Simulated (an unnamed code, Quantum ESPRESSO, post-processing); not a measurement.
# honeycomb GeSe, layer by layer, part 7 of 7

Wanted: polarisability and band edges of honeycomb GeSe, layer by layer.

Quantum ESPRESSO 7.5; plane-wave DFT, PBE, SG15 norm-conserving pseudopotentials; geometry by the unnamed code with PAW datasets.

So far. Step 14 (Bands along a path, 2 layers: no field): Along this path the valence top lies between K and Γ and the conduction bottom between Γ and M. Step 20 (Electrostatic potential, 3 layers): The slope in the vacuum is 0.100 eV/Å for an applied 0.10 V/Å, as it should be.

### Step 21. Bands along a path, 3 layers: no field

The input, n3.f0.bands.in:

```
&control
  prefix = 'n3.f0.bands'
  outdir = './out'
  pseudo_dir = './pseudo'
  calculation = 'bands'
  tefield = .true.
  dipfield = .true.
/
&system
  ibrav = 0
  nat = 6
  ntyp = 2
  ecutwfc = 60
  ecutrho = 240
  occupations = 'smearing'
  smearing = 'fd'
  degauss = 0.004
  edir = 3
  emaxpos = 0.97
  eopreg = 0.04
  eamp = 0.0
  nbnd = 34
/
&electrons
  conv_thr = 1e-07
  mixing_beta = 0.4
  electron_maxstep = 120
  mixing_mode = 'local-TF'
/
ATOMIC_SPECIES
  Se  78.9710  Se_ONCV_PBE-1.2.upf
  Ge  72.6300  Ge_ONCV_PBE-1.2.upf
CELL_PARAMETERS angstrom
  3.62672124216513 -0.00000000000000 0.00000000000000
  -1.81336062108257 3.14083272815966 0.00000000000000
  0.00000000000000 0.00000000000000 27.95000000000000
ATOMIC_POSITIONS crystal
  Se  0.666666666667 0.333333333333 0.286209145173
  Ge  0.333333333333 0.666666666667 0.338263280411
  Se  0.333333333333 0.666666666667 0.473933722799
  Ge  0.666666666667 0.333333333333 0.526052094612
  Se  0.666666666667 0.333333333333 0.661687971111
  Ge  0.333333333333 0.666666666667 0.713853785895
K_POINTS crystal_b
4
  0.0000000000 0.0000000000 0.0000000000 12
  0.5000000000 0.0000000000 0.0000000000 12
  0.3333333333 0.3333333333 0.0000000000 12
  0.0000000000 0.0000000000 0.0000000000 1
```

Launch:

```bash
cp -r out/n3.f0.save out/n3.f0.bands.save
cp out/n3.f0.xml out/n3.f0.bands.xml
OMP_NUM_THREADS=1 mpirun -n 4 pw.x -nk 4 -in n3.f0.bands.in > n3.f0.bands.out
```

Log:

```text
[banner, memory and clock lines left out]
Program PWSCF v.7.5 starts

          URL

     Presently no symmetry can be used with electric field

     Atomic positions and unit cell read from directory:
     ./out/n3.f0.bands.save/

     G-vector sticks info

     bravais-lattice index     =            0
     lattice parameter (alat)  =       6.8535  a.u.
     unit-cell volume          =    2148.5101 (a.u.)^3
     number of atoms/cell      =            6
     number of atomic types    =            2
     number of electrons       =        60.00
     number of Kohn-Sham states=           34
     kinetic-energy cutoff     =      60.0000  Ry
     charge density cutoff     =     240.0000  Ry
     Exchange-correlation= PBE
                           (   1   4   3   4   0   0   0)

     celldm(1)=   6.853510  celldm(2)=   0.000000  celldm(3)=   0.000000
     celldm(4)=   0.000000  celldm(5)=   0.000000  celldm(6)=   0.000000

     crystal axes: (cart. coord. in units of alat)
               a(1) = (   1.000000  -0.000000   0.000000 )
               a(2) = (  -0.500000   0.866025   0.000000 )
               a(3) = (   0.000000   0.000000   7.706685 )

     reciprocal axes: (cart. coord. in units 2 pi/alat)
               b(1) = (  1.000000  0.577350 -0.000000 )
               b(2) = (  0.000000  1.154701 -0.000000 )
               b(3) = ( -0.000000 -0.000000  0.129757 )

     PseudoPot. # 1 for Se read from file:
     ./pseudo/Se_ONCV_PBE-1.2.upf
     Pseudo is Norm-conserving, Zval =  6.0
     Generated using ONCVPSP code by D. R. Hamann
     Using radial grid of  602 points,  6 beta functions with:
                l(1) =   0
                l(2) =   0
                l(3) =   1
                l(4) =   1
                l(5) =   2
                l(6) =   2

     PseudoPot. # 2 for Ge read from file:
     ./pseudo/Ge_ONCV_PBE-1.2.upf
     Pseudo is Norm-conserving, Zval = 14.0
     Generated using ONCVPSP code by D. R. Hamann
     Using radial grid of  602 points,  6 beta functions with:
                l(1) =   0
                l(2) =   0
                l(3) =   1
                l(4) =   1
                l(5) =   2
                l(6) =   2

     atomic species   valence    mass     pseudopotential
     Se                6.00    78.97100     Se( 1.00)
     Ge               14.00    72.63000     Ge( 1.00)

     No symmetry found

   Cartesian axes

     site n.     atom                  positions (alat units)
         1        Se     tau(   1) = (   0.5000000   0.2886751   2.2057239  )
         2        Ge     tau(   2) = (  -0.0000000   0.5773503   2.6068887  )
         3        Se     tau(   3) = (  -0.0000000   0.5773503   3.6524581  )
         4        Ge     tau(   4) = (   0.5000000   0.2886751   4.0541180  )
         5        Se     tau(   5) = (   0.5000000   0.2886751   5.0994211  )
         6        Ge     tau(   6) = (  -0.0000000   0.5773503   5.5014466  )

     number of k points=    37  Fermi-Dirac smearing, width (Ry)=  0.0040
                       cart. coord. in units 2pi/alat
        k(    1) = (   0.0000000   0.0000000   0.0000000), wk =   0.0540541
        k(    2) = (   0.0416667   0.0240563   0.0000000), wk =   0.0540541
        k(    3) = (   0.0833333   0.0481125   0.0000000), wk =   0.0540541
        k(    4) = (   0.1250000   0.0721688   0.0000000), wk =   0.0540541
        k(    5) = (   0.1666667   0.0962250   0.0000000), wk =   0.0540541
        k(    6) = (   0.2083333   0.1202813   0.0000000), wk =   0.0540541
        k(    7) = (   0.2500000   0.1443376   0.0000000), wk =   0.0540541
        k(    8) = (   0.2916667   0.1683938   0.0000000), wk =   0.0540541
        k(    9) = (   0.3333333   0.1924501   0.0000000), wk =   0.0540541
        k(   10) = (   0.3750000   0.2165064   0.0000000), wk =   0.0540541
        k(   11) = (   0.4166667   0.2405626   0.0000000), wk =   0.0540541
        k(   12) = (   0.4583333   0.2646189   0.0000000), wk =   0.0540541
        k(   13) = (   0.5000000   0.2886751   0.0000000), wk =   0.0540541
        k(   14) = (   0.4861111   0.3127314   0.0000000), wk =   0.0540541
        k(   15) = (   0.4722222   0.3367877   0.0000000), wk =   0.0540541
        k(   16) = (   0.4583333   0.3608439   0.0000000), wk =   0.0540541
        k(   17) = (   0.4444444   0.3849002   0.0000000), wk =   0.0540541
        k(   18) = (   0.4305556   0.4089564   0.0000000), wk =   0.0540541
        k(   19) = (   0.4166667   0.4330127   0.0000000), wk =   0.0540541
        k(   20) = (   0.4027778   0.4570690   0.0000000), wk =   0.0540541
        k(   21) = (   0.3888889   0.4811252   0.0000000), wk =   0.0540541
        k(   22) = (   0.3750000   0.5051815   0.0000000), wk =   0.0540541
        k(   23) = (   0.3611111   0.5292377   0.0000000), wk =   0.0540541
        k(   24) = (   0.3472222   0.5532940   0.0000000), wk =   0.0540541
        k(   25) = (   0.3333333   0.5773503   0.0000000), wk =   0.0540541
        k(   26) = (   0.3055556   0.5292377   0.0000000), wk =   0.0540541
        k(   27) = (   0.2777778   0.4811252   0.0000000), wk =   0.0540541
        k(   28) = (   0.2500000   0.4330127   0.0000000), wk =   0.0540541
        k(   29) = (   0.2222222   0.3849002   0.0000000), wk =   0.0540541
        k(   30) = (   0.1944444   0.3367877   0.0000000), wk =   0.0540541
        k(   31) = (   0.1666667   0.2886751   0.0000000), wk =   0.0540541
        k(   32) = (   0.1388889   0.2405626   0.0000000), wk =   0.0540541
        k(   33) = (   0.1111111   0.1924501   0.0000000), wk =   0.0540541
        k(   34) = (   0.0833333   0.1443376   0.0000000), wk =   0.0540541
        k(   35) = (   0.0555556   0.0962250   0.0000000), wk =   0.0540541
        k(   36) = (   0.0277778   0.0481125   0.0000000), wk =   0.0540541
        k(   37) = (   0.0000000   0.0000000   0.0000000), wk =   0.0540541

     Dense  grid:   134721 G-vectors     FFT dimensions: (  36,  36, 270)

     The potential is recalculated from file :
     ./out/n3.f0.bands.save/charge-density

     Adding external electric field

     Computed dipole along edir(3) :
        Dipole                0.1513 Ry au,          0.3845 Debye
        Dipole field          0.0009 Ry au,

        Potential amp.       -0.0897 Ry
        Total length         50.7051 bohr

     Starting wfcs are random

     Band Structure Calculation
     Davidson diagonalization with overlap

     ethr =  1.67E-10,  avg # of iterations = 61.5

     End of band structure calculation

          k = 0.0000 0.0000 0.0000 ( 16961 PWs)   bands (ev):

   -24.0209 -24.0209 -23.9322 -23.9322 -23.9071 -23.5984 -23.5984 -23.5133
   -23.5133 -23.4893 -23.1670 -23.1670 -23.0792 -23.0792 -23.0541 -13.7748
[...]
-24.0240 -24.0065 -23.9431 -23.9352 -23.8978 -23.6016 -23.5840 -23.5241
   -23.5163 -23.4800 -23.1702 -23.1526 -23.0901 -23.0823 -23.0447 -12.2097
   -11.7862 -11.3386  -7.5897  -7.1782  -6.7411  -3.3824  -2.9476  -2.4636
    -2.3210  -1.9009  -1.4311  -1.3495  -0.8554  -0.3406   2.4343   2.8318
     3.3185   3.7680

          k = 0.4306 0.4090 0.0000 ( 16804 PWs)   bands (ev):

   -24.0233 -24.0071 -23.9428 -23.9356 -23.8977 -23.6008 -23.5846 -23.5239
   -23.5167 -23.4799 -23.1694 -23.1532 -23.0899 -23.0826 -23.0447 -12.1829
   -11.7595 -11.3118  -7.5760  -7.1645  -6.7278  -3.4282  -3.0037  -2.5331
    -2.4656  -2.0428  -1.5622  -1.3228  -0.8315  -0.3226   2.4592   2.9054
     3.3867   3.9786

          k = 0.4167 0.4330 0.0000 ( 16828 PWs)   bands (ev):

   -24.0224 -24.0078 -23.9426 -23.9360 -23.8976 -23.5999 -23.5853 -23.5236
   -23.5171 -23.4798 -23.1685 -23.1539 -23.0896 -23.0831 -23.0446 -12.1528
   -11.7292 -11.2815  -7.5624  -7.1511  -6.7147  -3.5111  -3.0934  -2.6339
    -2.5663  -2.1389  -1.6433  -1.3004  -0.8130  -0.3108   2.4302   2.9085
     3.4036   3.9980

          k = 0.4028 0.4571 0.0000 ( 16844 PWs)   bands (ev):

   -24.0215 -24.0085 -23.9423 -23.9365 -23.8975 -23.5990 -23.5860 -23.5234
   -23.5176 -23.4798 -23.1676 -23.1546 -23.0894 -23.0835 -23.0445 -12.1208
   -11.6972 -11.2493  -7.5506  -7.1395  -6.7035  -3.6262  -3.2098  -2.7583
    -2.6155  -2.1846  -1.6747  -1.2834  -0.8008  -0.3064   2.3599   2.8508
     3.3638   3.9478

          k = 0.3889 0.4811 0.0000 ( 16834 PWs)   bands (ev):

   -24.0205 -24.0093 -23.9420 -23.9369 -23.8974 -23.5981 -23.5868 -23.5231
   -23.5180 -23.4797 -23.1667 -23.1554 -23.0891 -23.0840 -23.0444 -12.0889
   -11.6652 -11.2173  -7.5421  -7.1312  -6.6955  -3.7531  -3.3360  -2.8889
    -2.6221  -2.1902  -1.6708  -1.2730  -0.7961  -0.3109   2.2661   2.7611
     3.2858   3.9343

          k = 0.3750 0.5052 0.0000 ( 16840 PWs)   bands (ev):

   -24.0196 -24.0100 -23.9417 -23.9374 -23.8973 -23.5972 -23.5875 -23.5228
   -23.5185 -23.4796 -23.1658 -23.1561 -23.0888 -23.0844 -23.0443 -12.0594
   -11.6357 -11.1876  -7.5376  -7.1269  -6.6916  -3.8704  -3.4525  -3.0074
    -2.6016  -2.1721  -1.6476  -1.2697  -0.7989  -0.3243   2.1694   2.6661
     3.1978   3.9542

          k = 0.3611 0.5292 0.0000 ( 16840 PWs)   bands (ev):

   -24.0189 -24.0106 -23.9415 -23.9377 -23.8973 -23.5965 -23.5881 -23.5225
   -23.5189 -23.4795 -23.1651 -23.1567 -23.0885 -23.0848 -23.0442 -12.0349
   -11.6111 -11.1630  -7.5371  -7.1265  -6.6916  -3.9625  -3.5442  -3.0999
    -2.5699  -2.1453  -1.6182  -1.2728  -0.8074  -0.3443   2.0877   2.5860
     3.1220   3.9973

          k = 0.3472 0.5533 0.0000 ( 16858 PWs)   bands (ev):

   -24.0184 -24.0110 -23.9413 -23.9380 -23.8972 -23.5960 -23.5885 -23.5224
   -23.5191 -23.4795 -23.1646 -23.1571 -23.0884 -23.0851 -23.0442 -12.0181
   -11.5944 -11.1461  -7.5391  -7.1286  -6.6939  -4.0205  -3.6020  -3.1580
    -2.5410  -2.1221  -1.5937  -1.2790  -0.8174  -0.3645   2.0338   2.5335
     3.0721   4.0480

          k = 0.3333 0.5774 0.0000 ( 16836 PWs)   bands (ev):

   -24.0182 -24.0112 -23.9412 -23.9381 -23.8972 -23.5958 -23.5886 -23.5223
   -23.5192 -23.4794 -23.1644 -23.1573 -23.0883 -23.0852 -23.0442 -12.0119
   -11.5882 -11.1399  -7.5406  -7.1301  -6.6955  -4.0402  -3.6217  -3.1777
    -2.5286  -2.1125  -1.5836  -1.2827  -0.8224  -0.3740   2.0151   2.5154
     3.0550   4.0757

          k = 0.3056 0.5292 0.0000 ( 16830 PWs)   bands (ev):

   -24.0188 -24.0108 -23.9414 -23.9378 -23.8973 -23.5964 -23.5882 -23.5225
   -23.5189 -23.4795 -23.1649 -23.1568 -23.0885 -23.0849 -23.0443 -12.0412
   -11.6175 -11.1693  -7.5258  -7.1152  -6.6802  -3.9634  -3.5450  -3.1010
    -2.5927  -2.1632  -1.6354  -1.2535  -0.7861  -0.3179   2.0888   2.5852
     3.1192   3.9424

          k = 0.2778 0.4811 0.0000 ( 16826 PWs)   bands (ev):

   -24.0199 -24.0101 -23.9416 -23.9371 -23.8976 -23.5975 -23.5876 -23.5227
   -23.5182 -23.4798 -23.1660 -23.1562 -23.0887 -23.0842 -23.0446 -12.1358
   -11.7123 -11.2645  -7.4610  -7.0501  -6.6139  -3.7477  -3.3295  -2.8856
    -2.7696  -2.3191  -1.7923  -1.1437  -0.6543  -0.1519   2.2896   2.7661
     3.2674   3.7189

          k = 0.2500 0.4330 0.0000 ( 16852 PWs)   bands (ev):

   -24.0210 -24.0098 -23.9415 -23.9363 -23.8982 -23.5985 -23.5873 -23.5226
   -23.5174 -23.4804 -23.1671 -23.1559 -23.0886 -23.0834 -23.0452 -12.2944
   -11.8712 -11.4239  -7.3324  -6.9210  -6.4824  -3.4218  -3.0101  -2.9767
    -2.5637  -2.5198  -2.0003  -0.9738  -0.4566   0.0740   2.5634   2.9533
     3.3481   3.6919

          k = 0.2222 0.3849 0.0000 ( 16861 PWs)   bands (ev):

   -24.0218 -24.0101 -23.9410 -23.9355 -23.8990 -23.5993 -23.5875 -23.5221
   -23.5166 -23.4813 -23.1679 -23.1562 -23.0881 -23.0826 -23.0460 -12.5015
   -12.0786 -11.6319  -7.1550  -6.7425  -6.2999  -3.1578  -3.0107  -2.6983
    -2.5921  -2.1878  -2.1418  -0.8044  -0.2516   0.3086   2.7634   3.0223
     3.4839   3.7786

          k = 0.1944 0.3368 0.0000 ( 16869 PWs)   bands (ev):

   -24.0223 -24.0110 -23.9401 -23.9347 -23.9001 -23.5998 -23.5884 -23.5212
   -23.5158 -23.4824 -23.1684 -23.1571 -23.0872 -23.0818 -23.0471 -12.7349
   -12.3124 -11.8662  -6.9681  -6.5529  -6.1039  -3.2169  -2.7646  -2.5503
    -2.2583  -2.1317  -1.6888  -0.6862  -0.0852   0.5148   2.7446   3.1587
     3.5977   3.9493

          k = 0.1667 0.2887 0.0000 ( 16887 PWs)   bands (ev):

   -24.0224 -24.0124 -23.9389 -23.9341 -23.9014 -23.5999 -23.5899 -23.5200
   -23.5152 -23.4837 -23.1685 -23.1585 -23.0859 -23.0811 -23.0484 -12.9728
   -12.5506 -12.1048  -6.8194  -6.3981  -5.9394  -3.1181  -2.6754  -2.1817
    -2.0637  -1.6454  -1.2023  -0.6439   0.0148   0.6678   2.7472   3.2218
     3.6874   4.1527

          k = 0.1389 0.2406 0.0000 ( 16901 PWs)   bands (ev):

   -24.0223 -24.0142 -23.9374 -23.9335 -23.9028 -23.5998 -23.5917 -23.5185
   -23.5146 -23.4851 -23.1684 -23.1603 -23.0845 -23.0806 -23.0498 -13.1973
   -12.7753 -12.3300  -6.7394  -6.3084  -5.8378  -2.8381  -2.4049  -1.9222
    -1.5843  -1.1661  -0.7250  -0.6675   0.0440   0.7575   2.8284   3.2925
     3.7583   4.2441

          k = 0.1111 0.1925 0.0000 ( 16923 PWs)   bands (ev):

   -24.0220 -24.0162 -23.9358 -23.9330 -23.9042 -23.5995 -23.5936 -23.5169
   -23.5141 -23.4864 -23.1681 -23.1623 -23.0829 -23.0801 -23.0512 -13.3953
   -12.9735 -12.5284  -6.7248  -6.2831  -5.8008  -2.3944  -1.9681  -1.4910
    -1.1487  -0.7596  -0.7054  -0.2859   0.0209   0.7892   2.9618   3.3990
     3.8442   4.1929

          k = 0.0833 0.1443 0.0000 ( 16923 PWs)   bands (ev):

   -24.0216 -24.0180 -23.9344 -23.9326 -23.9053 -23.5991 -23.5955 -23.5155
   -23.5137 -23.4876 -23.1677 -23.1641 -23.0815 -23.0797 -23.0523 -13.5572
   -13.1356 -12.6908  -6.7498  -6.2992  -5.8074  -1.8403  -1.4168  -0.9360
    -0.8191  -0.7734  -0.3674  -0.0301   0.0776   0.7800   3.0345   3.4790
     3.9179   4.1367

          k = 0.0556 0.0962 0.0000 ( 16981 PWs)   bands (ev):

   -24.0212 -24.0195 -23.9332 -23.9324 -23.9063 -23.5987 -23.5970 -23.5143
   -23.5135 -23.4885 -23.1673 -23.1656 -23.0803 -23.0794 -23.0533 -13.6768
   -13.2553 -12.8106  -6.7867  -6.3300  -5.8317  -1.2938  -0.8914  -0.7414
    -0.5294  -0.3328  -0.1101  -0.0557   0.3340   0.7493   2.8434   3.4159
     3.8654   4.1541

          k = 0.0278 0.0481 0.0000 ( 16993 PWs)   bands (ev):

   -24.0210 -24.0205 -23.9324 -23.9322 -23.9069 -23.5985 -23.5980 -23.5135
   -23.5133 -23.4891 -23.1671 -23.1667 -23.0795 -23.0793 -23.0539 -13.7501
   -13.3286 -12.8841  -6.8161  -6.3559  -5.8539  -1.0829  -0.5479  -0.3785
    -0.3502  -0.0387   0.0425   0.2458   0.4859   0.7040   2.4832   3.1229
     3.5991   4.2967

          k = 0.0000 0.0000 0.0000 ( 16961 PWs)   bands (ev):

   -24.0209 -24.0209 -23.9322 -23.9322 -23.9071 -23.5984 -23.5984 -23.5133
   -23.5133 -23.4893 -23.1670 -23.1670 -23.0792 -23.0792 -23.0541 -13.7748
   -13.3533 -12.9088  -6.8270  -6.3657  -5.8625  -1.0698  -0.3289  -0.3289
    -0.2636   0.0921   0.0921   0.5356   0.5356   0.6305   2.2871   2.9459
     3.4305   4.3835

     XML data file, pseudopotentials, collected wavefunctions

```

Read from the output:

| Item | Value |
| --- | --- |
| dipole along the normal | 0.08005 e·Å |
| valence top, on the run's zero | 0.7892 eV |
| conduction bottom, on the run's zero | 1.824 eV |
| gap by band count | 1.034 eV |

Band numbers count within the set of bands kept for display. The electronic bands at the labelled points (eV, zero at the highest filled level of the SCF mesh; v1 is the highest filled band, c1 the lowest empty one):

```
  point     v4     v3     v2     v1    c1    c2    c3    c4
      Γ  -0.69  -0.24  -0.24  -0.15  1.51  2.17  2.65  3.60
halfway  -1.49  -1.10  -0.80  -0.11  1.35  1.87  2.38  3.60
      M  -2.16  -1.75  -1.72  -1.21  1.33  1.71  2.20  2.55
halfway  -2.42  -2.08  -1.59  -1.09  1.65  2.13  2.62  3.22
      K  -2.36  -2.06  -1.60  -1.15  1.24  1.74  2.27  3.30
halfway  -1.98  -1.42  -0.77  -0.11  1.97  2.44  2.91  3.37
      Γ  -0.69  -0.24  -0.24  -0.15  1.51  2.17  2.65  3.60
```

Along this path the valence top lies between K and Γ and the conduction bottom between Γ and M.

### Step 22. Polarisability from the dipole between 0 and 0.1 V/A, 3 layers

This step gave:

```
polarisability a cell      : 11.20 Å³
sheet polarisability 4πα/A : 12.36 Å
```

Table of change of the potential energy, second field less first by z:

z (Å), change of the potential energy, second field less first (eV) and a bar from the least value:
```
        0     -0.401 ######
        1     -0.690 
        2     -0.590 ##
        3     -0.490 ####
        4     -0.391 #######
        5     -0.291 #########
        6     -0.197 ###########
        7     -0.128 ############
        8     -0.109 #############
        9     -0.109 #############
       10     -0.105 #############
       11     -0.077 #############
       12     -0.024 ###############
       13     -0.001 ###############
       14      0.000 ###############
       15      0.001 ###############
       16      0.020 ################
       17      0.072 #################
       18      0.105 #################
       19      0.108 ##################
       20      0.108 ##################
       21      0.122 ##################
       22      0.184 ###################
       23      0.275 #####################
       24      0.374 #######################
       25      0.474 ##########################
       26      0.574 ############################
       27      0.674 ##############################
```

### Step 23. The series side by side

All levels:

```
   level  sheet polarisability (Å)  gap without a field (eV)  vacuum over the valence top of the mesh (eV)
 1 layer                     3.979                     2.287                                         5.595
2 layers                     8.186                     1.545                                         4.984
3 layers                     12.36                     1.034                                         4.487
```

### Step 24. By hand

From 2 to 3 layers, over the growth of the distance between the outermost mean planes: (12.360 − 8.186) Å / 5.232 Å = 0.798 = 1 − 1/ε, so ε = 4.9.

### Step 25. Summary of results

* 4πα/A of 1 layer: 3.98 Å
* gap along the path, 1 layer: 2.29 eV
* Kohn-Sham ionisation potential, 1 layer: 5.58 eV
* 4πα/A of 2 layers: 8.19 Å
* gap along the path, 2 layers: 1.55 eV
* Kohn-Sham ionisation potential, 2 layers: 4.97 eV
* 4πα/A of 3 layers: 12.36 Å
* gap along the path, 3 layers: 1.03 eV
* Kohn-Sham ionisation potential, 3 layers: 4.48 eV

In words: The sheet polarisability 4πα/A grows as 3.98, 8.19 and 12.36 Å for 1, 2 and 3 layers (PBE, SG15 norm-conserving). The last layer adds 5.23 Å between the outermost mean planes and 4.17 Å of 4πα/A; 1 − 1/ε = 0.798 gives ε = 4.9 along the normal for the stacked crystal at this spacing. The gap runs 2.29, 1.55 and 1.03 eV, falling with each layer: the layers are polar, and their steps add up and stagger the bands. The single layer was relaxed under plain PBE (a = 3.670 Å), the stacks with a dispersion correction (a = 3.629 Å for two layers), so the first step mixes stacking with a strain of -1.1 %. The nearest atoms of neighbouring layers lie 3.79 Å apart. One stacking was chosen. The ions are clamped in the field. Semilocal gaps are too small and shrink less with thickness than quasiparticle gaps, which also feel the screening by neighbours. Spin-orbit coupling is left out; depending on the atoms that carry the levels of interest, it can split and shift them by tens to hundreds of meV.

[Logs are printed without paths, hosts, clocks, repeated set-up lines and the standing remarks that a program may print on its own settings, such as how far it seeks lower states.]

[Hosts, paths, dates, database ids (printed as entryN), source tags and the programs' standing remarks are cut or masked in the printed files.]

[Maps of the electrostatic potential energy from the unnamed code leave out the sawtooth potential of an applied field or a dipole correction, so their vacuum need not be flat; planar profiles and work functions include it.]
